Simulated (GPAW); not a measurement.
Two runs on YAs (honeycomb monolayer).

The cell holds 2 atoms: 1 Y and 1 As. Cell: a = 4.605 Å, b = 4.605 Å, c = 11.400 Å, α = 90.0°, β = 90.0°, γ = 120.0°. Vacuum lies along c.

```xyz
2
Lattice="4.6046 0.0000 0.0000 -2.3023 3.9877 0.0000 0.0000 0.0000 11.4000" Properties=species:S:1:pos:R:3
Y     0.0000    2.6585    5.6303
As    2.3023    1.3292    5.7700
```

The structure was relaxed with LDA. The runs that relaxed it are not among those shown.

The first (GPAW, one-shot HSE06 on LDA, PAW, 6×6×1 mesh, static) moved the gap on the mesh from 1.47 eV to 2.44 eV.

What gap does the second give (GPAW, G0W0 on LDA, extrapolated in the cutoff, PAW, 6×6×1 mesh, screening to 80 eV, full frequency, Hilbert transform)?

3.12 eV, that is +0.68 eV from the first. The hybrid holds a fixed share of exchange, while G0W0 computes the screening of this system.

These stock PAW sets were not made for GW; the filled d or f shell of As lies in the frozen core, which bears on start and correction.

In the G0W0, extrapolated in the cutoff run levels were corrected at 2 k points alone, so a gap called «on the mesh» is the least over those, and an edge elsewhere would be missed.

Wall times in the study that this comes from, which may hold more runs than are used here (GPAW, YAs, 2 atoms, cutoff 450 eV), all on 4 MPI ranks of Arm Neoverse V1, shared host:

| run | level | k-mesh | bands | screening cutoff | frequencies | wall time |
| --- | --- | --- | --- | --- | --- | --- |
| SCF | LDA | 9×9×1 | – | – | – | 7.3 s |
| states at fixed density | LDA | 6×6×1 | 350 | – | – | 2.8 min |
| hybrid levels | HSE06 on LDA | 6×6×1 | – | – | – | 3.6 s |
| G0W0 | LDA | 6×6×1 | – | 80 eV | full frequency | 6.7 min |

Each time is that of one step. Some steps read the files of earlier runs, which need not all be listed here.

[Paths, hosts, dates, memory and timing lines, banners, echoed tables and standing remarks are left out of the program output.]

[Logs are printed without paths, hosts, clocks, repeated set-up lines and the standing remarks that a program may print on its own settings, such as how far it seeks lower states.]

[Runs of the session that timed out or met a known fault of the program may be left out.]

[Hosts, paths, dates, database ids (printed as entryN), source tags and the programs' standing remarks are cut or masked in the printed files.]
